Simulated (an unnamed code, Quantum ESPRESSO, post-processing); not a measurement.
# Screening and band shifts of 1T-CaF2, 2 layers, AA' stacking, part 2 of 2

Wanted: polarisability and gap of 1T-CaF2, 2 layers, AA' stacking against a perpendicular field.

Quantum ESPRESSO 7.5; plane-wave DFT, LDA, GBRV ultrasoft pseudopotentials; geometry and cross-check by the unnamed code with PAW datasets.

So far. Step 13 (Bands along a path: field 0.4 V/Å): Along this path the valence top lies between K and Γ and the conduction bottom at Γ. Step 14 (Valence density): The density integrates to 48.000 electrons, as the 48 of the input ask.

## Step 16: Charge moved by a field of 0.2 V/Å

This step gave:

| Item | Value |
| --- | --- |
| largest charge moved across a plane | 7.33e-4 e/Å² |
| dipole step | -0.8059 eV |

The planar mean oscillates, so the rows of the table below give means over windows of 1 Å about each position, cut where the curve ends. Its maxima inside the range that stand out by 2 % of the span (Å: e/Å³): 8.5: 5.3e-4, 9.4: 3.8e-4, 11.3: 3.2e-6, 12.3: 2.1e-4, 13.1: 3.8e-4, 14.9: -1.2e-4. Its minima: 9.1: 1.1e-4, 10.9: -3.4e-4, 11.7: -2.1e-4, 12.7: 2.5e-5, 14.5: -4.0e-4, 15.4: -5.3e-4.

Table of planar mean by z; means over each step:

| z (Å) | planar mean (e/Å³) |
| --- | --- |
| 4 | 1.0e-8 |
| 5 | 1.7e-7 |
| 6 | 2.7e-6 |
| 7 | 3.7e-5 |
| 8 | 2.9e-4 |
| 9 | 3.3e-4 |
| 10 | 4.3e-5 |
| 11 | -1.7e-4 |
| 12 | -8.6e-7 |
| 13 | 1.9e-4 |
| 14 | -7.3e-5 |
| 15 | -3.5e-4 |
| 16 | -2.7e-4 |
| 17 | -3.1e-5 |
| 18 | -2.1e-6 |
| 19 | -1.1e-7 |
| 20 | -6.0e-9 |

Running integral, electrons below z against z:

z (Å), running integral, electrons below z (e/Å²) and a bar:
```
      5.0    0.00000 
      5.5    0.00000 
      6.0    0.00000 
      6.5    0.00000 
      7.0    0.00001 #
      7.5    0.00004 ##
      8.0    0.00014 ######
      8.5    0.00036 ###############
      9.0    0.00054 ######################
      9.5    0.00068 ############################
     10.0    0.00071 #############################
     10.5    0.00070 #############################
     11.0    0.00057 ########################
     11.5    0.00053 ######################
     12.0    0.00046 ###################
     12.5    0.00054 ######################
     13.0    0.00062 #########################
     13.5    0.00073 ##############################
     14.0    0.00073 ##############################
     14.5    0.00063 ##########################
     15.0    0.00051 #####################
     15.5    0.00027 ###########
     16.0    0.00010 ####
     16.5    0.00003 #
     17.0    0.00001 
     17.5    0.00000 
     18.0    0.00000 
     18.5    0.00000 
     19.0    0.00000
```

## Step 17: Polarisability from the dipole between 0 and 0.1 V/A

Read from the output:

- change of slope in the vacuum: 0.10000 eV/Å
- polarisability a cell: 3.678 Å³
- sheet polarisability 4πα/A: 4.026 Å

Table of change of the potential energy, second field less first by z:

z (Å), change of the potential energy, second field less first (eV) and a bar from the least value:
```
      0.0     -0.499 #######
      0.5     -0.948 
      1.0     -0.898 #
      1.5     -0.848 ##
      2.0     -0.798 ##
      2.5     -0.748 ###
      3.0     -0.698 ####
      3.5     -0.648 #####
      4.0     -0.598 ######
      4.5     -0.548 ######
      5.0     -0.498 #######
      5.5     -0.448 ########
      6.0     -0.398 #########
      6.5     -0.348 ##########
      7.0     -0.298 ###########
      7.5     -0.249 ###########
      8.0     -0.202 ############
      8.5     -0.162 #############
      9.0     -0.132 #############
      9.5     -0.108 ##############
     10.0     -0.090 ##############
     10.5     -0.072 ##############
     11.0     -0.052 ###############
     11.5     -0.027 ###############
     12.0      0.001 ###############
     12.5      0.028 ################
     13.0      0.053 ################
     13.5      0.073 #################
     14.0      0.090 #################
     14.5      0.108 #################
     15.0      0.132 ##################
     15.5      0.163 ##################
     16.0      0.204 ###################
     16.5      0.251 ###################
     17.0      0.300 ####################
     17.5      0.350 #####################
     18.0      0.400 ######################
     18.5      0.450 #######################
     19.0      0.500 ########################
     19.5      0.550 ########################
     20.0      0.600 #########################
     20.5      0.650 ##########################
     21.0      0.700 ###########################
     21.5      0.750 ############################
     22.0      0.800 ############################
     22.5      0.850 #############################
     23.0      0.900 ##############################
     23.5      0.443 #######################
```

## Step 18: Dipole against field

Table of dipole along the normal, dipole moment by applied field:

| applied field (V/Å) | dipole along the normal, dipole moment (e·Å) |
| --- | --- |
| 0.000 | -0.0306 |
| 0.100 | -0.00502 |
| 0.200 | 0.0206 |
| 0.400 | 0.0718 |

## Step 19: Cross-check with the unnamed code: field 0.1 V/Å

A second code with its own PAW datasets, on the same atoms.

Level of this step: plane-wave DFT, PBE, unnamed-code PAW (unnamed code).

Input file input.yaml:

```yaml
crystal:
  lattice:
    - [3.6412079517, 0.0, 0.0]
    - [-1.8206039759, 3.1533785867, 0.0]
    - [0.0, 0.0, 23.975890459]
  atoms:
    - { symbol: F, position: [0.6666666667, 0.3333333333, 0.3849391426] }
    - { symbol: Ca, position: [0.0, 0.0, 0.4242050674] }
    - { symbol: F, position: [0.3333333333, 0.6666666667, 0.4626507809] }
    - { symbol: F, position: [0.6666666667, 0.3333333333, 0.5379669419] }
    - { symbol: Ca, position: [0.3333333333, 0.6666666667, 0.5756245637] }
    - { symbol: F, position: [0.0, 0.0, 0.6146135035] }
kpoints:
  mp_grid: { grid: [12, 12, 1] }
hamiltonian:
  xc: pbe
scf:
  occupations: { method: fermi_dirac, width: 0.054 }
  convergence: { dr2_threshold: 1.0e-09 }
efield:
  axis: 3
  dipole_correction: true
  ramp_position: 0.97
  ramp_width: 0.04
  amplitude: 0.1
output:
  write_potential: true
  write_density: true
  volumetric_format: npy
```

On the command line:

```
$ dft run input.yaml --threads 4 --pin off --max-ram 8192MiB --backend cpu --events-out ev --progress --plain --runs-dir out
```

It took 4.7 s on 4 threads of Arm Neoverse V2, shared host; peak memory 0.54 GiB.

Read from the output:

```
free energy             : -6878.8737 eV
Fermi energy            : -1.517 eV
gap by band count       : 6.494 eV
dipole along the normal : -0.005131 e·Å
```

At 0.1 V/Å the unnamed code's dipole is -0.0051 e Å against -0.0050 from pw.x, under another functional.

## Step 20: Cross-check with the unnamed code: field -0.1 V/Å

input.yaml is the input of step 19 with these lines changed:

```diff
@@ -24,3 +24,3 @@
   ramp_width: 0.04
-  amplitude: 0.1
+  amplitude: -0.1
 output:
```

Run time: 4.6 s. Hardware: 4 threads; peak memory 0.54 GiB.

This step gave:

```
free energy             : -6878.8798 eV
Fermi energy            : -1.518 eV
gap by band count       : 6.887 eV
dipole along the normal : -0.05589 e·Å
```

## Step 21: Dipole against field, the unnamed code

Dipole along the normal, dipole moment against applied field:

| applied field (V/Å) | dipole along the normal, dipole moment (e·Å) |
| --- | --- |
| -0.1000 | -0.0559 |
| 0.0000 | -0.0305 |
| 0.1000 | -0.00513 |

## Step 22: Self-consistent run, with ecutwfc = 50 and ecutrho = 400

How much does a setting matter? One run is repeated with a change.

Level of this step: plane-wave DFT, LDA, GBRV ultrasoft pseudopotentials (Quantum ESPRESSO 7.5).

Input file f1.w0.in:

```
&control
  prefix = 'f1.w0'
  outdir = './out'
  pseudo_dir = './pseudo'
  calculation = 'scf'
  tprnfor = .true.
  tefield = .true.
  dipfield = .true.
/
&system
  ibrav = 0
  nat = 6
  ntyp = 2
  ecutwfc = 50
  ecutrho = 400
  occupations = 'smearing'
  smearing = 'fd'
  degauss = 0.004
  edir = 3
  emaxpos = 0.97
  eopreg = 0.04
  eamp = 0.00194469
/
&electrons
  conv_thr = 1e-09
  mixing_beta = 0.4
  electron_maxstep = 120
  mixing_mode = 'plain'
/
ATOMIC_SPECIES
  F   18.9984  f_lda_v1.4.uspp.F.UPF
  Ca  40.0780  ca_lda_v1.uspp.F.UPF
CELL_PARAMETERS angstrom
  3.64120795174797 0.00000000000000 -0.00000000000000
  -1.82060397587398 3.15337858667564 -0.00000000000000
  -0.00000000000000 -0.00000000000000 23.97589045900000
ATOMIC_POSITIONS crystal
  F   0.666666666667 0.333333333333 0.384939142650
  Ca  -0.000000000000 -0.000000000000 0.424205067376
  F   0.333333333333 0.666666666667 0.462650780869
  F   0.666666666667 0.333333333333 0.537966941911
  Ca  0.333333333333 0.666666666667 0.575624563741
  F   0.000000000000 0.000000000000 0.614613503453
K_POINTS automatic
  12 12 1 0 0 0
```

On the command line:

```
$ OMP_NUM_THREADS=1 mpirun -n 4 pw.x -nk 4 -in f1.w0.in > f1.w0.out
```

Beside the run it was changed from:

| quantity | this run | unchanged run | difference |
| --- | --- | --- | --- |
| dipole along the normal (e·Å) | -0.004997 | -0.005017 | 2.1e-5 |
| free energy (eV) | -4695.306 | -4695.291 | -0.015 |
| SCF iterations | 11 | 7 |  |

The free energy moves by -2.5 meV an atom.

This run starts from superposed atoms, the unchanged one from a saved density, so their iteration counts don't compare.

The physical values in this table move by up to 0.41 %.

## Step 23: A check by hand

α = Δp/E = (-0.00502 − (-0.03056)) e Å / 0.1 V/Å = 0.2555 e Å²/V; times e/(4πε₀) = 14.40 V Å this is 3.678 Å³. With A = 11.482 Å², 4πα/A = 4.026 Å.

## Step 24: What came out

```json
{
  "polarisability along the normal, a cell": "3.68 Å³",
  "sheet polarisability 4πα/A": "4.03 Å",
  "dipole without a field": "-0.0306 e·Å",
  "Kohn-Sham ionisation potential, upper face": "9.11 eV",
  "gap along the path at 0 V/Å": "6.60 eV",
  "gap along the path at 0.2 V/Å": "6.19 eV",
  "gap along the path at 0.4 V/Å": "5.45 eV"
}
```

What this shows: The sheet answers a field with a polarisability of 3.68 Å³ a cell, or 4πα/A = 4.03 Å (LDA, GBRV ultrasoft). In pw.x the dipole follows the field linearly over the range tried. At 0.4 V/Å the vacuum beside the ramp sinks to the sheet's conduction band or below, so the lowest empty level there is likely a free-electron state of the cell and the shrinking gap not the sheet's. A perfect conductor 4.03 Å thick would screen alike; the outer atoms lie 5.51 Å apart. At 0.1 V/Å the sheet takes 0.403 eV off the potential drop. At 0.2 V/Å the gap along the path goes from 6.60 to 6.19 eV. Quantum ESPRESSO and the unnamed code give 3.678 and 3.654 Å³ for the polarisability (pw.x from 0 and 0.1 V/Å, the unnamed code from ±0.1 V/Å, under PBE), which agree. The ions stay at their zero-field places, so this is the electrons' response alone. Semilocal gaps are too small, and in strong fields empty levels can belong to the vacuum.

[Logs are printed without paths, hosts, clocks, repeated set-up lines and the standing remarks that a program may print on its own settings, such as how far it seeks lower states.]

[Hosts, paths, dates, database ids (printed as entryN), source tags and the programs' standing remarks are cut or masked in the printed files.]

[Maps of the electrostatic potential energy from the unnamed code leave out the sawtooth potential of an applied field or a dipole correction, so their vacuum need not be flat; planar profiles and work functions include it.]
